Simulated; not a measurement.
**Simulated STM of Au(110)-(1x3)-C, hollow site**

Aim: Tersoff-Hamann images and vacuum spectra of Au(110)-(1x3)-C, hollow site.

Calculated with an electronic-structure code; plane-wave DFT, PBE-D3(BJ), built-in PAW, in the first sound run; inputs show where later runs differ.

## (1) Set-up

The cell holds 16 atoms: 15 Au and 1 C. Its edges and angles: a = 12.240 Å, b = 2.885 Å, c = 23.270 Å, α = 90.0°, β = 90.0°, γ = 90.0°. Vacuum lies along c.

## (2) Relaxation

The structure is relaxed first, because levels and dipoles at a surface follow the positions of the outer atoms.

The input, input.yaml:

```yaml
crystal:
  lattice:
    - [12.24, 0.0, 0.0]
    - [0.0, 2.8849956672, 0.0]
    - [0.0, 0.0, 23.2699913345]
  atoms:
    - { symbol: Au, position: [0.0, 0.0, 0.3652773169] }
    - { symbol: Au, position: [0.33333333, 0.0, 0.3652773169] }
    - { symbol: Au, position: [0.66666667, 0.0, 0.3652773169] }
    - { symbol: Au, position: [0.16666667, 0.5, 0.4272669332] }
    - { symbol: Au, position: [0.5, 0.5, 0.4272669332] }
    - { symbol: Au, position: [0.83333333, 0.5, 0.4272669332] }
    - { symbol: Au, position: [0.0, 0.0, 0.4892565495] }
    - { symbol: Au, position: [0.33333333, 0.0, 0.4892565495] }
    - { symbol: Au, position: [0.66666667, 0.0, 0.4892565495] }
    - { symbol: Au, position: [0.16666667, 0.5, 0.5512461658] }
    - { symbol: Au, position: [0.5, 0.5, 0.5512461658] }
    - { symbol: Au, position: [0.83333333, 0.5, 0.5512461658] }
    - { symbol: Au, position: [0.0, 0.0, 0.6132357821] }
    - { symbol: Au, position: [0.33333333, 0.0, 0.6132357821] }
    - { symbol: Au, position: [0.66666667, 0.0, 0.6132357821] }
    - { symbol: C, position: [0.1666666667, 0.5, 0.6347226831] }
kpoints:
  mp_grid: { grid: [3, 10, 1] }
hamiltonian:
  xc: pbe
  dispersion: d3bj
scf:
  occupations: { method: fermi_dirac, width: 0.1 }
  convergence: { dr2_threshold: 1.0e-08 }
efield:
  axis: 3
  dipole_correction: true
  ramp_position: 0.97
  ramp_width: 0.06
relax:
  f_tol: 0.015
  max_steps: 90
  constraints: [{ sites: [0, 1, 2, 3, 4, 5] }]
output:
  write_potential: true
  write_density: true
  volumetric_format: npy
```

Command:

```console
$ dft run input.yaml --threads 4 --pin off --max-ram 12288MiB --backend cpu --events-out ev --progress --plain --runs-dir out
```

Numbers of over 12 decimals in the logs are rounded to 6 here.

Log:

```text
Engine: dft, aarch64-unknown-linux-gnu
Pseudopotentials: kind: paw
Pseudopotential: Au, paw, valence charge 19, recommended cutoff 420 eV (normal), Au.paw
Pseudopotential: C, paw, valence charge 4, recommended cutoff 420 eV (normal), C.paw
Functional definition: PBE
  parameter kappa = 0.804
  parameter beta = 0.066725
  exchange = pbe_x(kappa = kappa, mu = beta*pi^2/3)
  correlation = pbe_c(beta = beta)
Crystal: 16 atoms, lattice volume = 821.718 Å³
Basis set: ecut = 420 eV, 16009 PW (Γ), exchange–correlation on 180×40×320 points (8 copies of the dense FFT grid, shifted against one another)
Bands: 174, of which v1, the nominal top of the filled ones, is band 145 counted from 1 (144 counted from 0)
Symmetry: 4 space group operations
Space group: Pmm2 (ITA 25), of the structure as read, at distance tolerance 9.4e-5 Å
k-points: 12 of 30
Non-local potential: Au, projectors of the file, l = 0: 3, l = 1: 2, l = 2: 2, l = 3: 1
Non-local potential: C, projectors of the file, l = 0: 2, l = 1: 2, l = 2: 1
PAW form: soft (Blöchl's): semilocal exchange-correlation on the pseudo side does not see the compensation charge
PAW one-centre angular grid: Au, 590 points (default); XC on 64 Gauss nodes
PAW one-centre angular grid: C, 110 points (default); XC on 64 Gauss nodes
Initial density: superposition of atomic densities (neutral atoms: chi_scale 0, normalization atom), corrected by the library's trained network
Initial wavefunctions: pseudopotential atomic-orbital guess
Functional: x = pbe(κ = 0.804, μ = 0.219515), c = pbe(β = 0.066725)
SCF iter   1: F=—  HF=-197489.101698 eV  |F-HF|=—  |Δ(HF+E_count)|=         —  Δρ=2.62e-3  dr2=3.76e-1  ethr=1.77e-3  p=-0.085 e·Å  D=-1.87e-2 V/Å  ΔV_dip=0.43 eV  dr2_dipole=6.33e-2  V_vac-E_F(+/−)=5.08/4.65 eV  ⟨swp⟩=7.4  Hψ=8714  notcnv=0  defer=135
efield: sawtooth ramp at fractional position 0.9700 (set: `efield.ramp_position`, or a place that a band, a saddle search or an elastic batch's reference lends), width 0.0600; the density the first Hamiltonian is built on has a dipole p = -0.085 e·Å; the dipole correction subtracts the counter field D = -1.87e-2 V/Å, which shifts the + side's vacuum level by +0.43 eV against the − side's; the planar-averaged density in the ramp window peaks in size at 1.1e-5 e/Å³
preconditioner: auto → LDOS  [metal: Δε(μ)=0.030 eV  Ē_g=8.535 eV  σ=0.100 eV  W_gap=0.07  n_scr=142 (ndim 8)  ℏωp=16.8 eV  f_vac=0.618  D(μ)=5.76/eV (n_scr^D=28)  β→1.0]
SCF iter   2: F=—  HF=-197489.123197 eV  |F-HF|=—  |Δ(HF+E_count)|=   2.15e-2  Δρ=2.34e-3  dr2=1.31e-1  ethr=1.30e-4  p=-0.027 e·Å  D=-5.96e-3 V/Å  ΔV_dip=0.14 eV  dr2_dipole=9.85e-3  V_vac-E_F(+/−)=5.31/5.17 eV  ⟨swp⟩=2.2  Hψ=3611  notcnv=0  defer=171
SCF iter   3: F=—  HF=-197489.099680 eV  |F-HF|=—  |Δ(HF+E_count)|=   2.35e-2  Δρ=5.15e-4  dr2=3.76e-3  ethr=4.52e-5  p=-0.044 e·Å  D=-9.60e-3 V/Å  ΔV_dip=0.22 eV  dr2_dipole=3.51e-5  V_vac-E_F(+/−)=5.26/5.04 eV  ⟨swp⟩=2.0  Hψ=3009  notcnv=0  defer=171
SCF iter   4: F=—  HF=-197489.099260 eV  |F-HF|=—  |Δ(HF+E_count)|=   4.20e-4  Δρ=2.11e-4  dr2=6.77e-4  ethr=1.30e-6  p=-0.044 e·Å  D=-9.70e-3 V/Å  ΔV_dip=0.23 eV  dr2_dipole=8.58e-6  V_vac-E_F(+/−)=5.28/5.05 eV  ⟨swp⟩=3.0  Hψ=3725  notcnv=0  defer=171
SCF iter   5: F=—  HF=-197489.099323 eV  |F-HF|=—  |Δ(HF+E_count)|=   6.30e-5  Δρ=9.11e-5  dr2=1.39e-4  ethr=2.34e-7  p=-0.045 e·Å  D=-9.95e-3 V/Å  ΔV_dip=0.23 eV  dr2_dipole=6.66e-6  V_vac-E_F(+/−)=5.29/5.06 eV  ⟨swp⟩=2.0  Hψ=2918  notcnv=0  defer=171
SCF iter   6: F=—  HF=-197489.099318 eV  |F-HF|=—  |Δ(HF+E_count)|=   5.07e-6  Δρ=3.38e-5  dr2=2.12e-5  ethr=4.82e-8  p=-0.045 e·Å  D=-1.00e-2 V/Å  ΔV_dip=0.23 eV  dr2_dipole=2.25e-6  V_vac-E_F(+/−)=5.29/5.06 eV  ⟨swp⟩=2.0  Hψ=2940  notcnv=0  defer=171
SCF iter   7: F=—  HF=-197489.099488 eV  |F-HF|=—  |Δ(HF+E_count)|=   1.70e-4  Δρ=1.16e-5  dr2=1.83e-6  ethr=7.35e-9  p=-0.046 e·Å  D=-1.01e-2 V/Å  ΔV_dip=0.23 eV  dr2_dipole=6.03e-8  V_vac-E_F(+/−)=5.29/5.06 eV  ⟨swp⟩=2.2  Hψ=3115  notcnv=0  defer=149
SCF iter   8: F=—  HF=-197489.099489 eV  |F-HF|=—  |Δ(HF+E_count)|=   1.78e-6  Δρ=3.68e-6  dr2=2.03e-7  ethr=6.34e-10  p=-0.046 e·Å  D=-1.01e-2 V/Å  ΔV_dip=0.23 eV  dr2_dipole=2.78e-9  V_vac-E_F(+/−)=5.29/5.06 eV  ⟨swp⟩=2.0  Hψ=2949  notcnv=0  defer=149
SCF iter   9: F=—  HF=-197489.099490 eV  |F-HF|=—  |Δ(HF+E_count)|=   2.63e-7  Δρ=1.47e-6  dr2=2.75e-8  ethr=7.04e-11  p=-0.046 e·Å  D=-1.01e-2 V/Å  ΔV_dip=0.23 eV  dr2_dipole=2.13e-10  V_vac-E_F(+/−)=5.29/5.06 eV  ⟨swp⟩=2.0  Hψ=2947  notcnv=0  defer=149
SCF iter  10: F=-197489.099490 eV  HF=-197489.099490 eV  |F-HF|=1.37e-8  |Δ(HF+E_count)|=   7.25e-8  Δρ=4.31e-7  dr2=2.79e-9  ethr=3.46e-12  p=-0.046 e·Å  D=-1.01e-2 V/Å  ΔV_dip=0.23 eV  dr2_dipole=6.56e-11  V_vac-E_F(+/−)=5.29/5.06 eV  ⟨swp⟩=9.7  Hψ=13468  notcnv=0
SCF 1 converged in 10 iterations: F = -197489.099490 eV  dr2 = 2.79e-9
  greatest PAW one-centre occupation: 1.000 electrons in one spin orbital (limit 2), on the Au atom at site 11 (counted from 0), in its partial waves of l = 0
relax step   1: F+E_penalty+E_count = -197489.09948982 eV  Δ(F+E_penalty+E_count) = +0.000e0 eV  max|allowed force component| = 1.644e0 eV/Å  Δτ_max = 0.0000 Å  (10 SCF iters, accepted)
Initial density: handed on by an earlier stage of this run
Initial wavefunctions: those handed on with the density
iter 1 solved again at ethr=8.23e-5 eV; its pass at ethr=3.10e-3 eV (dr2=2.38e-1 eV) is discarded
SCF iter   1: F=—  HF=-197489.504796 eV  |F-HF|=—  |Δ(HF+E_count)|=         —  Δρ=5.21e-3  dr2=2.51e-1  ethr=8.23e-5  p=-0.046 e·Å  D=-1.01e-2 V/Å  ΔV_dip=0.23 eV  dr2_dipole=2.47e-3  V_vac-E_F(+/−)=5.33/5.10 eV  ⟨swp⟩=2.0  Hψ=8331  notcnv=0  defer=165
efield: sawtooth ramp at fractional position 0.9700 (set: `efield.ramp_position`, or a place that a band, a saddle search or an elastic batch's reference lends), width 0.0600; the density the first Hamiltonian is built on has a dipole p = -0.046 e·Å; the dipole correction subtracts the counter field D = -1.01e-2 V/Å, which shifts the + side's vacuum level by +0.23 eV against the − side's; the planar-averaged density in the ramp window peaks in size at 5.2e-6 e/Å³
preconditioner: auto → LDOS  [metal: Δε(μ)=0.021 eV  Ē_g=8.556 eV  σ=0.100 eV  W_gap=0.05  n_scr=142 (ndim 8)  ℏωp=16.8 eV  f_vac=0.615  D(μ)=5.78/eV (n_scr^D=28)  β→1.0]
SCF iter   2: F=—  HF=-197489.496679 eV  |F-HF|=—  |Δ(HF+E_count)|=   8.12e-3  Δρ=2.94e-3  dr2=1.74e-1  ethr=8.23e-5  p=-0.037 e·Å  D=-8.12e-3 V/Å  ΔV_dip=0.19 eV  dr2_dipole=1.09e-2  V_vac-E_F(+/−)=5.23/5.04 eV  ⟨swp⟩=2.0  Hψ=3467  notcnv=0  defer=165
[...]
relax step   7: F+E_penalty+E_count = -197490.02257461 eV  Δ(F+E_penalty+E_count) = -3.688e-3 eV  max|allowed force component| = 3.462e-2 eV/Å  Δτ_max = 0.0239 Å  (8 SCF iters, accepted)
SCF iter   1: F=—  HF=-197490.023096 eV  |F-HF|=—  |Δ(HF+E_count)|=         —  Δρ=3.73e-4  dr2=1.88e-3  ethr=5.15e-6  p=-0.009 e·Å  D=-2.03e-3 V/Å  ΔV_dip=0.05 eV  dr2_dipole=8.43e-5  V_vac-E_F(+/−)=5.14/5.10 eV  ⟨swp⟩=2.2  Hψ=3740  notcnv=0  defer=180
efield: sawtooth ramp at fractional position 0.9700 (set: `efield.ramp_position`, or a place that a band, a saddle search or an elastic batch's reference lends), width 0.0600; the density the first Hamiltonian is built on has a dipole p = -0.009 e·Å; the dipole correction subtracts the counter field D = -2.03e-3 V/Å, which shifts the + side's vacuum level by +0.05 eV against the − side's; the planar-averaged density in the ramp window peaks in size at 6.7e-6 e/Å³
preconditioner: auto → LDOS  [metal: Δε(μ)=0.010 eV  Ē_g=8.484 eV  σ=0.100 eV  W_gap=0.02  n_scr=142 (ndim 8)  ℏωp=16.8 eV  f_vac=0.606  D(μ)=5.63/eV (n_scr^D=28)  β→1.0]
SCF iter   2: F=—  HF=-197490.023134 eV  |F-HF|=—  |Δ(HF+E_count)|=   3.85e-5  Δρ=3.12e-4  dr2=1.73e-3  ethr=6.49e-7  p=-0.012 e·Å  D=-2.55e-3 V/Å  ΔV_dip=0.06 eV  dr2_dipole=4.11e-5  V_vac-E_F(+/−)=5.16/5.10 eV  ⟨swp⟩=3.0  Hψ=4685  notcnv=0  defer=180
SCF iter   3: F=—  HF=-197490.022720 eV  |F-HF|=—  |Δ(HF+E_count)|=   4.14e-4  Δρ=3.68e-5  dr2=2.95e-5  ethr=6.00e-7  p=-0.009 e·Å  D=-2.07e-3 V/Å  ΔV_dip=0.05 eV  dr2_dipole=4.64e-6  V_vac-E_F(+/−)=5.15/5.10 eV  ⟨swp⟩=2.0  Hψ=3449  notcnv=0  defer=180
SCF iter   4: F=—  HF=-197490.022707 eV  |F-HF|=—  |Δ(HF+E_count)|=   1.31e-5  Δρ=1.78e-5  dr2=5.35e-6  ethr=1.02e-8  p=-0.009 e·Å  D=-2.03e-3 V/Å  ΔV_dip=0.05 eV  dr2_dipole=1.88e-7  V_vac-E_F(+/−)=5.15/5.10 eV  ⟨swp⟩=2.1  Hψ=2954  notcnv=0  defer=180
SCF iter   5: F=—  HF=-197490.022891 eV  |F-HF|=—  |Δ(HF+E_count)|=   1.84e-4  Δρ=5.85e-6  dr2=4.62e-7  ethr=1.85e-9  p=-0.009 e·Å  D=-2.02e-3 V/Å  ΔV_dip=0.05 eV  dr2_dipole=1.62e-8  V_vac-E_F(+/−)=5.15/5.10 eV  ⟨swp⟩=2.1  Hψ=2925  notcnv=0  defer=180
SCF iter   6: F=—  HF=-197490.022892 eV  |F-HF|=—  |Δ(HF+E_count)|=   6.02e-7  Δρ=2.44e-6  dr2=7.28e-8  ethr=1.60e-10  p=-0.009 e·Å  D=-2.02e-3 V/Å  ΔV_dip=0.05 eV  dr2_dipole=8.06e-10  V_vac-E_F(+/−)=5.15/5.10 eV  ⟨swp⟩=2.0  Hψ=2950  notcnv=0  defer=180
SCF iter   7: F=—  HF=-197490.022892 eV  |F-HF|=—  |Δ(HF+E_count)|=   2.01e-7  Δρ=9.73e-7  dr2=1.03e-8  ethr=2.52e-11  p=-0.009 e·Å  D=-2.02e-3 V/Å  ΔV_dip=0.05 eV  dr2_dipole=5.93e-12  V_vac-E_F(+/−)=5.15/5.10 eV  ⟨swp⟩=2.1  Hψ=2998  notcnv=0  defer=180
SCF iter   8: F=-197490.022892 eV  HF=-197490.022892 eV  |F-HF|=1.50e-8  |Δ(HF+E_count)|=   4.59e-8  Δρ=3.48e-7  dr2=1.17e-9  ethr=3.46e-12  p=-0.009 e·Å  D=-2.02e-3 V/Å  ΔV_dip=0.05 eV  dr2_dipole=1.37e-12  V_vac-E_F(+/−)=5.15/5.10 eV  ⟨swp⟩=9.0  Hψ=12888  notcnv=0
SCF 8 converged in 8 iterations: F = -197490.022892 eV  dr2 = 1.17e-9
relax step   8: F+E_penalty+E_count = -197490.02289231 eV  Δ(F+E_penalty+E_count) = -3.177e-4 eV  max|allowed force component| = 4.916e-3 eV/Å  Δτ_max = 0.0081 Å  (8 SCF iters, accepted)
NSCF: frozen V_eff on 12 k-points
the band table was solved once a step of the walk had ended and its energy, with any forces and stress, was formed, with the checks that follow a solve (10374 applications of the Hamiltonian). They found nothing against the state; the energy, forces and stress were not computed again (output.eigenvalues in the input reference)
WARN: The input density's exchange-correlation potential varies sharply where the density is thin. Do not read a vacuum level from v_tot or v_xc, or from such a field of the output density. On a cell that repeats whose density bears no net charge and no dipole along the vacuum's axis use v_es (v_loc + v_h of the components); under efield.dipole_correction with no amplitude use v_es + v_field, which holds any external [...]
SCF converged after 8 iterations
Free energy (F): -197490.022892 eV
Harris-Foulkes:  -197490.022892 eV  (|F-HF|=1.50e-8)
Internal energy: -197489.839548 eV  (E = F + TS)
E sigma→0 (E₀):  -197489.931220 eV
Entropy (-TS):   -0.183344 eV (-11.459 meV/atom)
Fermi energy:    2.962804 eV
Dipole field:    D = -0.002024 V/Å  (p = -0.009191 e·Å, saw-weighted, corrected)
Work function:   Φ+ = 5.1473 eV   Φ− = 5.1002 eV
Levels:          The Fermi level and band energies are counted from a zero that moves with the ramp; work functions are not
--- Per-component energies (eV) ---
  E_band       = -8038.650880
  E_kinetic    = 9143.277979
  E_local      = -393180.521162  (includes V_loc(G=0)·N_el)
  E_nonlocal   = 1140.242071
  E_hartree    = 192230.459988
  E_xc         = -3455.421288
  E_vxc        = -4169.876326  (∫ρ·V_xc dr)
  E_paw        = -145700.193699  (= ΣΔE_a)
  E_vpaw       = -5432.711114  (= ΣTr[D̂ρ^β])
  E_aug_tail   = 0.021731  (compensation charges beyond the density's cutoff)
  E_efield     = 0.000009  (sawtooth field / dipole correction)
  E_vefield    = -0.004570  (∫n·V_field dr)
  E_ewald      = 142338.965542
  E_disp       = -6.670720  (pairwise vdW)
  E_smearing   = -0.183344  (= −TS)
  E_closure    = 0.000000  (closes the sum)
  Σ components = -197490.022892   (vs F -197490.022892, Δ=0.00e0)
--- Forces (eV/Å), atoms counted from 1 ---
  atom   1  Au     0.02488679    -0.00000000     0.36591658
  atom   2  Au    -0.02488679     0.00000000     0.36591658
  atom   3  Au    -0.00000000     0.00000000     0.29813348
  atom   4  Au     0.00000000    -0.00000000    -0.60999070
  atom   5  Au     0.10588968    -0.00000000    -0.21135877
  atom   6  Au    -0.10588968     0.00000000    -0.21135877
  atom   7  Au     0.00070616    -0.00000000     0.00147810
  atom   8  Au    -0.00070616     0.00000000     0.00147810
  atom   9  Au     0.00000000    -0.00000000    -0.00193777
  atom  10  Au     0.00000000     0.00000000    -0.00491620
  atom  11  Au    -0.00077051     0.00000000    -0.00000357
  atom  12  Au     0.00077051    -0.00000000    -0.00000357
  atom  13  Au    -0.00209522    -0.00000000     0.00000001
  atom  14  Au     0.00209522     0.00000000     0.00000001
  atom  15  Au    -0.00000000     0.00000000     0.00222338
  atom  16  C     -0.00000000    -0.00000000     0.00441989
  max |Σ_I F_I| component: 3.22e-6 eV/Å
--- Band table (eV; the first three rows and the last of 12) ---
  k-point 0: bands = [... 141 lower, 1.3788, 1.4844, 1.5563, 1.7443, 1.8402, 1.9815, 2.5330, 2.6312, ... 25 higher]
  k-point 1: bands = [... 141 lower, 1.2614, 1.6053, 1.8458, 2.0343, 2.3041, 2.3464, 2.8716, 3.0533, ... 25 higher]
  k-point 2: bands = [... 141 lower, 1.6928, 2.2553, 2.4226, 2.6163, 2.9533, 3.1801, 3.5465, 3.8173, ... 25 higher]
  k-point 11: bands = [... 141 lower, 3.5113, 3.5659, 3.8678, 3.9835, 4.0460, 4.4383, 4.4422, 4.9876, ... 25 higher]
--- Relaxed structure (8 steps of the walk, 8 accepted, 0 SCFs on fresh bases) ---
  F+E_penalty+E_count = -197490.02289231 eV   max|allowed force component| = 4.916e-3 eV/Å
  atoms:
    - { symbol: Au, position: [1.666666665789407e-9, 0.0, 0.3652773169] }
    - { symbol: Au, position: [0.333333, 0.0, 0.3652773169] }
    - { symbol: Au, position: [0.666667, 0.0, 0.3652773169] }
    - { symbol: Au, position: [0.166667, 0.5, 0.427267] }
    - { symbol: Au, position: [0.500000, 0.5, 0.427267] }
    - { symbol: Au, position: [0.833333, 0.5, 0.427267] }
    - { symbol: Au, position: [-0.018199, 0, 0.497621] }
    - { symbol: Au, position: [0.351532, 0, 0.497621] }
    - { symbol: Au, position: [0.666667, 0, 0.491107] }
    - { symbol: Au, position: [0.166667, 0.5, 0.542320] }
    - { symbol: Au, position: [0.474480, 0.5, 0.587033] }
    - { symbol: Au, position: [0.858854, 0.5, 0.587033] }
    - { symbol: Au, position: [0.036101, 0, 0.638731] }
    - { symbol: Au, position: [0.297232, 0, 0.638731] }
    - { symbol: Au, position: [0.666667, 0, 0.608951] }
    - { symbol: C, position: [0.166667, 0.5, 0.633433] }
```

Wall time 8.1 min (4 threads of Arm Neoverse V2, shared host); peak memory 3.1 GiB; 31 min of CPU time.

Relaxation path:

| step | energy less that of the first step (eV) | largest force component (eV/Å) |
| --- | --- | --- |
| 1 | 0.0000 | 1.6441 |
| 2 | -0.3554 | 0.8680 |
| 3 | -0.6402 | 0.4601 |
| 4 | -0.8146 | 0.2629 |
| 5 | -0.8952 | 0.1667 |
| 6 | -0.9194 | 0.1065 |
| 7 | -0.9231 | 0.0346 |
| 8 | -0.9234 | 0.0049 |

The run keeps the 4 symmetry operations that it works with, so distortions that break them were not tested.

The atoms that moved most (Å):

| atom | dx | dy | dz | length |
| --- | --- | --- | --- | --- |
| Au12 | 0.312 | 0.000 | 0.833 | 0.889 |
| Au11 | -0.312 | 0.000 | 0.833 | 0.889 |
| Au13 | 0.442 | 0.000 | 0.593 | 0.740 |
| Au14 | -0.442 | 0.000 | 0.593 | 0.740 |
| Au8 | 0.223 | 0.000 | 0.195 | 0.296 |
| Au7 | -0.223 | 0.000 | 0.195 | 0.296 |
| Au10 | 0.000 | 0.000 | -0.208 | 0.208 |
| Au15 | 0.000 | 0.000 | -0.100 | 0.100 |

Final coordinates:

```cif
data_structure
_symmetry_space_group_name_H-M 'P 1'
_symmetry_Int_Tables_number 1
_cell_length_a 12.2400
_cell_length_b 2.8850
_cell_length_c 23.2700
_cell_angle_alpha 90.000
_cell_angle_beta 90.000
_cell_angle_gamma 90.000
_cell_volume 821.72
loop_
_atom_site_label
_atom_site_type_symbol
_atom_site_fract_x
_atom_site_fract_y
_atom_site_fract_z
_atom_site_occupancy
Au1 Au 0.00000 0.00000 0.36528 1
Au2 Au 0.33333 0.00000 0.36528 1
Au3 Au 0.66667 0.00000 0.36528 1
Au4 Au 0.16667 0.50000 0.42727 1
Au5 Au 0.50000 0.50000 0.42727 1
Au6 Au 0.83333 0.50000 0.42727 1
Au7 Au 0.98180 0.00000 0.49762 1
Au8 Au 0.35153 0.00000 0.49762 1
Au9 Au 0.66667 0.00000 0.49111 1
Au10 Au 0.16667 0.50000 0.54232 1
Au11 Au 0.47448 0.50000 0.58703 1
Au12 Au 0.85885 0.50000 0.58703 1
Au13 Au 0.03610 0.00000 0.63873 1
Au14 Au 0.29723 0.00000 0.63873 1
Au15 Au 0.66667 0.00000 0.60895 1
C16 C 0.16667 0.50000 0.63343 1
```

Numbers from this step:

| Property | Result |
| --- | --- |
| energy at zero smearing | -197489.9312 eV |
| work function, upper face | 5.147 eV |
| work function, lower face | 5.100 eV |
| dipole along the normal | -0.009191 e·Å |
| step between the vacuum levels | 0.04709 eV |

The relaxation took 8 steps and lowered the energy by 0.92 eV; the largest force on the free atoms ends at 0.0049 eV/Å.

The work function of the upper face is 5.15 eV.

(Continued in part 2 of 4.)

[Logs are printed without paths, hosts, clocks, repeated set-up lines and the standing remarks that a program may print on its own settings, such as how far it seeks lower states.]

[Hosts, paths, dates, database ids (printed as entryN), source tags and the programs' standing remarks are cut or masked in the printed files.]
